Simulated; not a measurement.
# A ladder of settings on twisted Ti3C2O2 MXene bilayer, 38.21° (98 atoms), part 2 of 3

Aim: see how far forces and energy of twisted Ti3C2O2 MXene bilayer, 38.21° (98 atoms) move when the settings change, and what each change costs. A setting counts as converged where the r.m.s. difference of forces stays under 1 % of the r.m.s. force.

Kohn-Sham DFT, PBE+D3(BJ), PAW (set soft_2), plane waves.

The cell: 42 Ti, 28 C and 28 O. Beside vacuum, support functions can miss their usual error bounds without a warning. The main run has no spin polarisation.

So far. Step 3 (Support functions low): Forces differ from the reference by 0.87 meV/Å r.m.s., 0.36 % of their size, within a tolerance of 1 %; the energy by -3.9 meV/atom. It took 2 min and 25 cycles; the reference's time can't be set against it, since the two runs asked for unlike analyses.

### Step 4. RPW86 exchange with PBE correlation+rVV10

The model changes to rPW86 exchange with PBE correlation+rVV10: the semilocal functional is swapped along with the treatment of dispersion, so the differences belong to both.

This step: Kohn-Sham DFT, rPW86 exchange with PBE correlation+rVV10, PAW (set soft_2), plane waves.

File input.yaml:

```yaml
crystal:
  lattice:
    - [8.0431, 0.0, 0.0]
    - [-4.02155, 6.96553, 0.0]
    - [0.0, 0.0, 30.6]
  atoms:
    [... the 98 atom lines of step 2 ...]
kpoints:
  mp_grid: { grid: [2, 2, 1] }
hamiltonian:
  xc: { exchange: rpw86, correlation: pbe }
  dispersion: rvv10
scf:
  occupations: { method: gaussian, width: 0.025 }
output:
  forces: true
  populations: true
  dos:
    method: { smearing: { sigma: 0.08 } }
    de: 0.1
    projected:
      site_lists:
        C: [C]
        O: [O]
        Ti: [Ti]
        layer_1: [0, 1, 2, 3, 4, 5, 6, 7, 8, 9, 10, 11, 12, 13, 14, 15, 16, 17, 18, 19, 20, 21, 22, 23, 24, 25, 26, 27, 28, 29, 30, 31, 32, 33, 34, 35, 36, 37, 38, 39, 40, 41, 42, 43, 44, 45, 46, 47, 48]
        layer_2: [49, 50, 51, 52, 53, 54, 55, 56, 57, 58, 59, 60, 61, 62, 63, 64, 65, 66, 67, 68, 69, 70, 71, 72, 73, 74, 75, 76, 77, 78, 79, 80, 81, 82, 83, 84, 85, 86, 87, 88, 89, 90, 91, 92, 93, 94, 95, 96, 97]
  eigenvalues: true
```

On the command line:

```sh
$ dft run input.yaml --threads 8 --pin off --max-ram 15872MiB --backend cpu --events-out ev --progress --plain --runs-dir out
```

Log:

```text
[...]
Crystal: 98 atoms, lattice volume = 1714.348 Å³
Basis set: ecut = 420 eV, 33601 PW (Γ), exchange–correlation on 128×128×480 points (8 copies of the dense FFT grid, shifted against one another)
Bands: 490, of which v1, the nominal top of the filled ones, is band 392 counted from 1 (391 counted from 0)
Symmetry: 1 space group operations
[...]
k-points: 4
[... 4 lines on functional and potentials left out ...]
rVV10 density: all electrons in the spheres
[...]
SCF iter   1: F=—  HF=-129029.011090 eV  |F-HF|=—  |Δ(HF+E_count)|=         —  Δρ=1.48e-2  dr2=7.14e0  ethr=1.77e-3  ⟨swp⟩=6.0  Hψ=7834  notcnv=0  defer=246
[...]
SCF iter  14: F=—  HF=-129027.983426 eV  |F-HF|=—  |Δ(HF+E_count)|=   1.28e-7  Δρ=1.50e-6  dr2=1.61e-7  ethr=9.50e-11  ⟨swp⟩=2.0  Hψ=2252  notcnv=0  defer=348
SCF iter  15: F=-129027.983426 eV  HF=-129027.983426 eV  |F-HF|=7.90e-9  |Δ(HF+E_count)|=   4.35e-8  Δρ=7.72e-7  dr2=2.37e-8  ethr=1.28e-11  ⟨swp⟩=14.8  Hψ=10840  notcnv=0
SCF 1 converged in 15 iterations: F = -129027.983426 eV  dr2 = 2.37e-8
[...]
SCF converged after 15 iterations
Free energy (F): -129027.983426 eV
[...]
Internal energy: -129027.964469 eV  (E = F + TS)
E sigma→0 (E₀):  -129027.973948 eV
Entropy (-TS):   -0.018956 eV (-0.193 meV/atom)
Fermi energy:    5.059010 eV
[...]
Σ components = -129027.983426   (vs F -129027.983426, Δ=0.00e0)
--- Forces (eV/Å), atoms counted from 1 ---
  atom   1  Ti    -0.17828678    -0.00908369    -0.02271639
  atom   2  C      0.22388940    -0.20505093    -0.48681121
  atom   3  C     -0.08275737    -0.01355561     0.41773105
  atom   4  Ti    -0.15985014     0.20478560     0.50475432
[...]
atom  98  O      0.09894419     0.10888023    -0.44959431
  max |Σ_I F_I| component: 7.72e-5 eV/Å
--- Band table (eV) ---
[...]
--- Löwdin populations: 98 sites ---
  site symbol       q [e]
     0     Ti     11.1312
     1      C      4.8623
     2      C      4.8653
[...]
97      O      6.6075
  spilling = 0.003100 (of n_electrons = 784.000000)
```

Elapsed: 48 s, on 8 threads of AMD EPYC 9R45 (Zen 5), shared host; peak memory 12 GiB; 5.9 min of CPU time.

Keys that differ from the reference: hamiltonian.dispersion = "rvv10", hamiltonian.xc removed, hamiltonian.xc.correlation = "pbe" and hamiltonian.xc.exchange = "rpw86".

Forces differ from the reference by 103 meV/Å r.m.s., 43 % of their size.

### Step 5. Isolated slab (cell lengthened by the program)

Periodic images along the normal couple through the vacuum; this run cuts them off.

This step: Kohn-Sham DFT, PBE+D3(BJ), PAW (set soft_2), plane waves.

Changes to input.yaml since step 4:

```diff
@@ -7,2 +7,3 @@
     [... the 98 atom lines of step 2 ...]
+  periodic: [true, true, false]
 kpoints:
@@ -10,4 +11,4 @@
 hamiltonian:
-  xc: { exchange: rpw86, correlation: pbe }
-  dispersion: rvv10
+  xc: pbe
+  dispersion: d3bj
 scf:
@@ -18,3 +19,3 @@
   dos:
-    method: { smearing: { sigma: 0.08 } }
+    method: { smearing: { sigma: 0.1 } }
     de: 0.1
@@ -28 +29,4 @@
   eigenvalues: true
+  write_density: true
+  write_potential: true
+  volumetric_format: npy
```

Log:

```text
Warning: crystal.periodic: the lattice vector that does not repeat stood 0.000° off the slab's normal, 30.600 Å along it as the deck builds it. The run solves the slab on a vector along the normal, 57.041 Å long, with every atom where it was (on the deck's vector they left 13.98 Å outside them, and the widest stretch free of ions among them is 2.78 Å). [...]
crystal.periodic: the lattice vector that does not repeat stood 0.000° off the slab's normal, 30.600 Å along it as the deck builds it. The run solves the slab on a vector along the normal, 57.041 Å long, with every atom where it was (on the deck's vector they left 13.98 Å outside them, [...]
[...]
Crystal: 98 atoms, lattice volume = 3195.679 Å³
Basis set: ecut = 420 eV, 62573 PW (Γ), exchange–correlation on 108×108×768 points (8 copies of the dense FFT grid, shifted against one another)
Bands: 490, of which v1, the nominal top of the filled ones, is band 392 counted from 1 (391 counted from 0)
Symmetry: 1 space group operations
[...]
k-points: 4
[...]
SCF iter   1: F=—  HF=-128026.966180 eV  |F-HF|=—  |Δ(HF+E_count)|=         —  Δρ=4.74e-3  dr2=3.24e0  ethr=1.77e-3  ⟨swp⟩=10.2  Hψ=9872  notcnv=0  defer=245
[...]
SCF iter  13: F=—  HF=-128026.737565 eV  |F-HF|=—  |Δ(HF+E_count)|=   8.61e-7  Δρ=1.44e-6  dr2=3.56e-7  ethr=1.23e-10  ⟨swp⟩=3.0  Hψ=3392  notcnv=0  defer=348
SCF iter  14: F=-128026.737566 eV  HF=-128026.737565 eV  |F-HF|=2.83e-7  |Δ(HF+E_count)|=   5.55e-7  Δρ=7.12e-7  dr2=5.02e-8  ethr=1.28e-11  ⟨swp⟩=27.0  Hψ=22068  notcnv=0
SCF 1 converged in 14 iterations: F = -128026.737566 eV  dr2 = 5.02e-8
[...]
SCF converged after 14 iterations
Free energy (F): -128026.737566 eV
[...]
Internal energy: -128026.722510 eV  (E = F + TS)
E sigma→0 (E₀):  -128026.730038 eV
Entropy (-TS):   -0.015056 eV (-0.154 meV/atom)
Fermi energy:    -6.049352 eV
[...]
Σ components = -128026.737566   (vs F -128026.737566, Δ=0.00e0)
--- Forces (eV/Å), atoms counted from 1 ---
  atom   1  Ti    -0.17791240    -0.01062066    -0.01225679
  atom   2  C      0.22165076    -0.19861637    -0.49591985
  atom   3  C     -0.08723795    -0.01501579     0.43385871
  atom   4  Ti    -0.16036176     0.20077391     0.31848817
[...]
atom  98  O      0.09216411     0.10297182    -0.17330631
  max |Σ_I F_I| component: 4.73e-5 eV/Å
--- Band table (eV) ---
[...]
--- Löwdin populations: 98 sites ---
  site symbol       q [e]
     0     Ti     11.1424
     1      C      4.8466
     2      C      4.8496
[...]
97      O      6.6050
  spilling = 0.003375 (of n_electrons = 784.000000)
```

Elapsed: 90 s, on 8 threads; peak memory 13 GiB.

The program notes that it set the height of the cell itself.

Forces differ from the reference by 0.35 meV/Å r.m.s., 0.14 % of their size; the energy by +0.44 meV/atom. It took 2.0 times the reference's time (shared host, so rough).

Read from the output:

```
free energy                             : -128026.7376 eV
free energy per atom                    : -1306.3953 eV/atom
SCF cycles                              : 14
r.m.s. force component                  : 0.2412 eV/Å
longest force                           : 0.9479 eV/Å
Fermi energy                            : -6.049 eV
levels partly filled by over 2 per cent : 7
potential 4.5 Å over the upper face     : 6.065 eV
potential 4.5 Å under the lower face    : 6.033 eV
spilling of the projection              : 0.003375
```

Length of the force by element:

| element | coordination | atoms | mean length of the force (eV/Å) | spread | least | most |
| --- | --- | --- | --- | --- | --- | --- |
| C | all | 28 | 0.591 | 0.179 | 0.109 | 0.948 |
| O | all | 28 | 0.221 | 0.130 | 0.0544 | 0.598 |
| Ti | all | 42 | 0.308 | 0.117 | 0.113 | 0.590 |

Löwdin charges by element (they lack the spilled electrons, 0.027 e an atom on average):

| element | coordination | atoms | mean charge (e) | spread | least | most |
| --- | --- | --- | --- | --- | --- | --- |
| C | all | 28 | -0.847 | 0.0023 | -0.852 | -0.844 |
| O | all | 28 | -0.605 | 0.0042 | -0.612 | -0.598 |
| Ti | all | 42 | 1.03 | 0.124 | 0.854 | 1.13 |

By region:

| region | atoms | mean length of the force (eV/Å) |
| --- | --- | --- |
| layer 1 | 49 | 0.323 |
| layer 2 | 49 | 0.405 |

Density of states as counts of states in windows of 0.5 eV (from the Fermi level), total and the larger projections:

| from (eV) | to (eV) | total | layer 1 | layer 2 | Ti d | O p | C p | C s |
| --- | --- | --- | --- | --- | --- | --- | --- | --- |
| -10 | -9.5 | 21.7 | 10.8 | 10.8 | 5.1 | 0.2 | 0.2 | 14.3 |
| -9.5 | -9 | 7.9 | 3.9 | 4.0 | 1.4 | 0.0 | 0.0 | 6.0 |
| -9 | -6.5 | 0.0 | 0.0 | 0.0 | 0.0 | 0.0 | 0.0 | 0.0 |
| -6.5 | -6 | 2.9 | 1.5 | 1.5 | 0.8 | 1.0 | 0.7 | 0.0 |
| -6 | -5.5 | 9.3 | 4.3 | 5.0 | 2.3 | 4.7 | 1.3 | 0.1 |
| -5.5 | -5 | 41.1 | 20.8 | 20.2 | 10.0 | 23.0 | 4.6 | 0.4 |
| -5 | -4.5 | 38.2 | 18.5 | 19.5 | 9.9 | 21.1 | 5.2 | 0.4 |
| -4.5 | -4 | 69.2 | 35.1 | 33.7 | 15.3 | 41.0 | 9.3 | 0.7 |
| -4 | -3.5 | 27.6 | 13.7 | 13.7 | 6.4 | 12.2 | 7.0 | 0.5 |
| -3.5 | -3 | 23.0 | 11.4 | 11.4 | 7.6 | 6.1 | 8.4 | 0.0 |
| -3 | -2.5 | 26.9 | 13.5 | 13.2 | 9.6 | 4.9 | 11.3 | 0.1 |
| -2.5 | -2 | 38.4 | 19.1 | 19.1 | 13.9 | 7.9 | 15.4 | 0.4 |
| -2 | -1.5 | 26.0 | 12.7 | 13.0 | 9.0 | 4.5 | 11.6 | 0.2 |
| -1.5 | -1 | 18.5 | 9.1 | 9.2 | 5.5 | 3.1 | 9.3 | 0.1 |
| -1 | -0.5 | 11.8 | 5.8 | 5.9 | 3.7 | 2.1 | 5.7 | 0.0 |
| -0.5 | 0 | 2.8 | 1.4 | 1.3 | 1.4 | 0.7 | 0.6 | 0.0 |
| 0 | 0.5 | 6.4 | 3.2 | 3.1 | 4.2 | 1.1 | 0.9 | 0.0 |
| 0.5 | 1 | 16.7 | 8.2 | 8.3 | 12.3 | 1.8 | 2.3 | 0.0 |
| 1 | 1.5 | 26.7 | 13.5 | 13.0 | 22.2 | 2.2 | 1.7 | 0.2 |
| 1.5 | 2 | 25.8 | 12.8 | 12.8 | 22.5 | 1.5 | 1.2 | 0.1 |

Between -26 and -10 eV lie 82 more states.

The stored curve holds about 448 of the 784 electrons; the rest, give or take the few that broadening carries across the Fermi level, lie in deeper levels below its range.

The levels nearest the highest filled one (over half full), pooled over k-points and spins:

| level less the highest filled one (eV) | occupation |
| --- | --- |
| -0.0188 | 1.88 |
| -0.0116 | 1.75 |
| -0.0087 | 1.67 |
| -0.007 | 1.62 |
| -0.0029 | 1.49 |
| 0 | 1.38 |
| 0.0306 | 0.214 |
| 0.424 | 0 |
| 0.427 | 0 |
| 0.428 | 0 |
| 0.436 | 0 |
| 0.444 | 0 |

Planar average of the electrostatic potential energy along the normal, with the Fermi level as zero, after a running mean with a triangular window 4 Å wide at its base:

| height (Å) | potential energy (eV) |
| --- | --- |
| 0.0 | 6.03 |
| 1.6 | 6.03 |
| 3.3 | 6.03 |
| 4.9 | 5.58 |
| 6.5 | -1.87 |
| 8.2 | -9.02 |
| 9.8 | -8.54 |
| 11.4 | -8.61 |
| 13.1 | -8.59 |
| 14.6 | -0.96 |
| 16.2 | -1.86 |
| 17.8 | -9.03 |
| 19.5 | -8.52 |
| 21.1 | -8.57 |
| 22.7 | -8.66 |
| 24.4 | 0.22 |
| 26.0 | 5.91 |
| 27.6 | 6.06 |
| 29.3 | 6.07 |
| 30.9 | 6.07 |
| 32.5 | 6.07 |
| 34.2 | 6.07 |
| 35.8 | 6.07 |
| 37.4 | 6.07 |
| 39.1 | 6.07 |
| 40.7 | 6.07 |
| 42.3 | 6.06 |
| 43.8 | 6.05 |
| 45.5 | 6.03 |
| 47.1 | 6.03 |
| 48.7 | 6.03 |
| 50.4 | 6.03 |
| 52.0 | 6.03 |
| 53.6 | 6.03 |
| 55.3 | 6.03 |
| 56.9 | 6.03 |

### Step 6. Functional revPBE+D3(BJ)

This functional strengthens the gradient correction of exchange, which tends to weaken binding against PBE. Besides, the parameters of the dispersion term change with the functional.

This step: Kohn-Sham DFT, revPBE+D3(BJ), PAW (set soft_2), plane waves.

Changes to input.yaml since step 5:

```diff
@@ -7,3 +7,2 @@
     [... the 98 atom lines of step 2 ...]
-  periodic: [true, true, false]
 kpoints:
@@ -11,3 +10,3 @@
 hamiltonian:
-  xc: pbe
+  xc: revpbe
   dispersion: d3bj
@@ -17,5 +16,5 @@
   forces: true
-  populations: true
+  populations: intrinsic
   dos:
-    method: { smearing: { sigma: 0.1 } }
+    method: { smearing: { sigma: 0.15 } }
     de: 0.1
@@ -29,4 +28 @@
   eigenvalues: true
-  write_density: true
-  write_potential: true
-  volumetric_format: npy
```

Log:

```text
[...]
Crystal: 98 atoms, lattice volume = 1714.348 Å³
Basis set: ecut = 420 eV, 33601 PW (Γ), exchange–correlation on 108×108×432 points (8 copies of the dense FFT grid, shifted against one another)
Bands: 490, of which v1, the nominal top of the filled ones, is band 392 counted from 1 (391 counted from 0)
Symmetry: 1 space group operations
[...]
k-points: 4
[...]
SCF iter   1: F=—  HF=-128246.903040 eV  |F-HF|=—  |Δ(HF+E_count)|=         —  Δρ=6.94e-3  dr2=3.31e0  ethr=1.77e-3  ⟨swp⟩=6.0  Hψ=7860  notcnv=0  defer=232
[...]
SCF iter  12: F=—  HF=-128246.630985 eV  |F-HF|=—  |Δ(HF+E_count)|=   1.50e-6  Δρ=2.38e-6  dr2=2.07e-7  ethr=8.64e-11  ⟨swp⟩=3.0  Hψ=3050  notcnv=0  defer=350
SCF iter  13: F=-128246.630986 eV  HF=-128246.630986 eV  |F-HF|=2.22e-7  |Δ(HF+E_count)|=   2.13e-7  Δρ=1.41e-6  dr2=9.07e-8  ethr=1.28e-11  ⟨swp⟩=14.2  Hψ=9657  notcnv=0
SCF 1 converged in 13 iterations: F = -128246.630986 eV  dr2 = 9.07e-8
[...]
SCF converged after 13 iterations
Free energy (F): -128246.630986 eV
[...]
Internal energy: -128246.614420 eV  (E = F + TS)
E sigma→0 (E₀):  -128246.622703 eV
Entropy (-TS):   -0.016566 eV (-0.169 meV/atom)
Fermi energy:    5.228743 eV
[...]
Σ components = -128246.630986   (vs F -128246.630986, Δ=0.00e0)
--- Forces (eV/Å), atoms counted from 1 ---
  atom   1  Ti    -0.18020546    -0.01051420     0.00059120
  atom   2  C      0.22312375    -0.20162288    -0.52741086
  atom   3  C     -0.08707190    -0.01314821     0.46775700
  atom   4  Ti    -0.16055686     0.20398692     0.22487704
[...]
atom  98  O      0.09229052     0.10164747    -0.29286339
  max |Σ_I F_I| component: 4.12e-4 eV/Å
--- Band table (eV) ---
[...]
--- intrinsic populations: 98 sites ---
  site symbol       q [e]
     0     Ti     11.1576
     1      C      4.8867
     2      C      4.8904
[...]
97      O      6.6434
  spilling = -0.000000 (of n_electrons = 784.000000)
```

Wall time 37 s (8 threads); peak memory 13 GiB; 4.6 min of CPU time.

Forces differ from the reference by 60 meV/Å r.m.s., 25 % of their size.

### Step 7. Functional RPBE+D3(BJ)

This functional strengthens the gradient correction of exchange, which tends to weaken binding against PBE. Besides, the parameters of the dispersion term change with the functional.

This step: Kohn-Sham DFT, RPBE+D3(BJ), PAW (set soft_2), plane waves.

Changes to input.yaml since step 6:

```diff
@@ -10,3 +10,3 @@
 hamiltonian:
-  xc: revpbe
+  xc: rpbe
   dispersion: d3bj
@@ -18,3 +18,3 @@
   dos:
-    method: { smearing: { sigma: 0.15 } }
+    method: { smearing: { sigma: 0.08 } }
     de: 0.1
```

Log:

```text
[...]
Crystal: 98 atoms, lattice volume = 1714.348 Å³
Basis set: ecut = 420 eV, 33601 PW (Γ), exchange–correlation on 108×108×432 points (8 copies of the dense FFT grid, shifted against one another)
Bands: 490, of which v1, the nominal top of the filled ones, is band 392 counted from 1 (391 counted from 0)
Symmetry: 1 space group operations
[...]
k-points: 4
[...]
SCF iter   1: F=—  HF=-128425.500233 eV  |F-HF|=—  |Δ(HF+E_count)|=         —  Δρ=7.20e-3  dr2=3.36e0  ethr=1.77e-3  ⟨swp⟩=6.0  Hψ=7860  notcnv=0  defer=232
[...]
SCF iter  13: F=—  HF=-128425.220371 eV  |F-HF|=—  |Δ(HF+E_count)|=   1.38e-7  Δρ=1.57e-6  dr2=1.04e-7  ethr=1.28e-11  ⟨swp⟩=14.2  Hψ=9775  notcnv=0
SCF iter  14: F=-128425.220371 eV  HF=-128425.220371 eV  |F-HF|=4.46e-8  |Δ(HF+E_count)|=   2.23e-7  Δρ=6.49e-7  dr2=2.43e-8  ethr=1.28e-11  ⟨swp⟩=3.2  Hψ=4395  notcnv=0
SCF 1 converged in 14 iterations: F = -128425.220371 eV  dr2 = 2.43e-8
[...]
SCF converged after 14 iterations
Free energy (F): -128425.220371 eV
[...]
Internal energy: -128425.202817 eV  (E = F + TS)
E sigma→0 (E₀):  -128425.211594 eV
Entropy (-TS):   -0.017554 eV (-0.179 meV/atom)
Fermi energy:    5.255184 eV
[...]
Σ components = -128425.220371   (vs F -128425.220371, Δ=0.00e0)
--- Forces (eV/Å), atoms counted from 1 ---
  atom   1  Ti    -0.19254950    -0.01547415    -0.00936774
  atom   2  C      0.22654403    -0.20313860    -0.52812583
  atom   3  C     -0.09101051    -0.00844897     0.46233571
  atom   4  Ti    -0.17635779     0.21312035    -1.01132895
[...]
atom  98  O      0.09331554     0.10218668    -0.22605537
  max |Σ_I F_I| component: 2.58e-4 eV/Å
--- Band table (eV) ---
[...]
--- intrinsic populations: 98 sites ---
  site symbol       q [e]
     0     Ti     11.1547
     1      C      4.8894
     2      C      4.8931
[...]
97      O      6.6455
  spilling = 0.000000 (of n_electrons = 784.000000)
```

It took 39 s on 8 threads; peak memory 12 GiB; 4.8 min of CPU time.

Forces differ from the reference by 426 meV/Å r.m.s., 177 % of their size.

### Step 8. Cutoff 600 eV

A higher cutoff tests whether the basis of the reference is converged. It goes from 420 to 600 eV.

This step: Kohn-Sham DFT, PBE+D3(BJ), PAW (set soft_2), plane waves.

Changes to input.yaml since step 7:

```diff
@@ -10,3 +10,3 @@
 hamiltonian:
-  xc: rpbe
+  xc: pbe
   dispersion: d3bj
@@ -16,5 +16,5 @@
   forces: true
-  populations: intrinsic
+  populations: true
   dos:
-    method: { smearing: { sigma: 0.08 } }
+    method: { smearing: { sigma: 0.15 } }
     de: 0.1
@@ -28 +28,3 @@
   eigenvalues: true
+basis:
+  ecutwfc: "600 eV"
```

Log:

```text
[...]
Crystal: 98 atoms, lattice volume = 1714.348 Å³
Basis set: ecut = 600 eV, 57117 PW (Γ), exchange–correlation on 144×144×500 points (8 copies of the dense FFT grid, shifted against one another)
Bands: 490, of which v1, the nominal top of the filled ones, is band 392 counted from 1 (391 counted from 0)
Symmetry: 1 space group operations
[...]
k-points: 4
[...]
SCF iter   1: F=—  HF=-128027.398228 eV  |F-HF|=—  |Δ(HF+E_count)|=         —  Δρ=6.53e-3  dr2=3.32e0  ethr=1.77e-3  ⟨swp⟩=6.0  Hψ=7972  notcnv=0  defer=224
[...]
SCF iter  13: F=—  HF=-128027.098721 eV  |F-HF|=—  |Δ(HF+E_count)|=   1.82e-8  Δρ=1.40e-6  dr2=1.21e-7  ethr=3.88e-11  ⟨swp⟩=2.0  Hψ=2814  notcnv=0  defer=348
SCF iter  14: F=-128027.098721 eV  HF=-128027.098721 eV  |F-HF|=7.86e-9  |Δ(HF+E_count)|=   5.44e-8  Δρ=7.88e-7  dr2=3.31e-8  ethr=1.28e-11  ⟨swp⟩=13.8  Hψ=8403  notcnv=0
SCF 1 converged in 14 iterations: F = -128027.098721 eV  dr2 = 3.31e-8
[...]
SCF converged after 14 iterations
Free energy (F): -128027.098721 eV
[...]
Internal energy: -128027.083672 eV  (E = F + TS)
E sigma→0 (E₀):  -128027.091196 eV
Entropy (-TS):   -0.015049 eV (-0.154 meV/atom)
Fermi energy:    5.101232 eV
[...]
Σ components = -128027.098721   (vs F -128027.098721, Δ=0.00e0)
--- Forces (eV/Å), atoms counted from 1 ---
  atom   1  Ti    -0.17797489    -0.01060699    -0.01258495
  atom   2  C      0.22168863    -0.19865821    -0.49684549
  atom   3  C     -0.08720748    -0.01504243     0.43513845
  atom   4  Ti    -0.16034427     0.20080736     0.31607104
[...]
atom  98  O      0.09208719     0.10294915    -0.17366871
  max |Σ_I F_I| component: 3.72e-4 eV/Å
--- Band table (eV) ---
[...]
--- Löwdin populations: 98 sites ---
  site symbol       q [e]
     0     Ti     11.1426
     1      C      4.8463
     2      C      4.8493
[...]
97      O      6.6042
  spilling = 0.003388 (of n_electrons = 784.000000)
```

The job ended after 63 s (8 threads; peak memory 12 GiB; 7.7 min of CPU time).

Forces differ from the reference by 0.82 meV/Å r.m.s., 0.34 % of their size, within a tolerance of 1 %; the energy by -3.2 meV/atom. It took 63 s and 14 cycles; the reference's time can't be set against it, since the two runs asked for unlike analyses.

(Part 2 of 3 ends here.)

[Logs are printed without paths, hosts, clocks, repeated set-up lines and the standing remarks that a program may print on its own settings, such as how far it seeks lower states.]

[Hosts, paths, dates, database ids (printed as entryN), source tags and the programs' standing remarks are cut or masked in the printed files.]
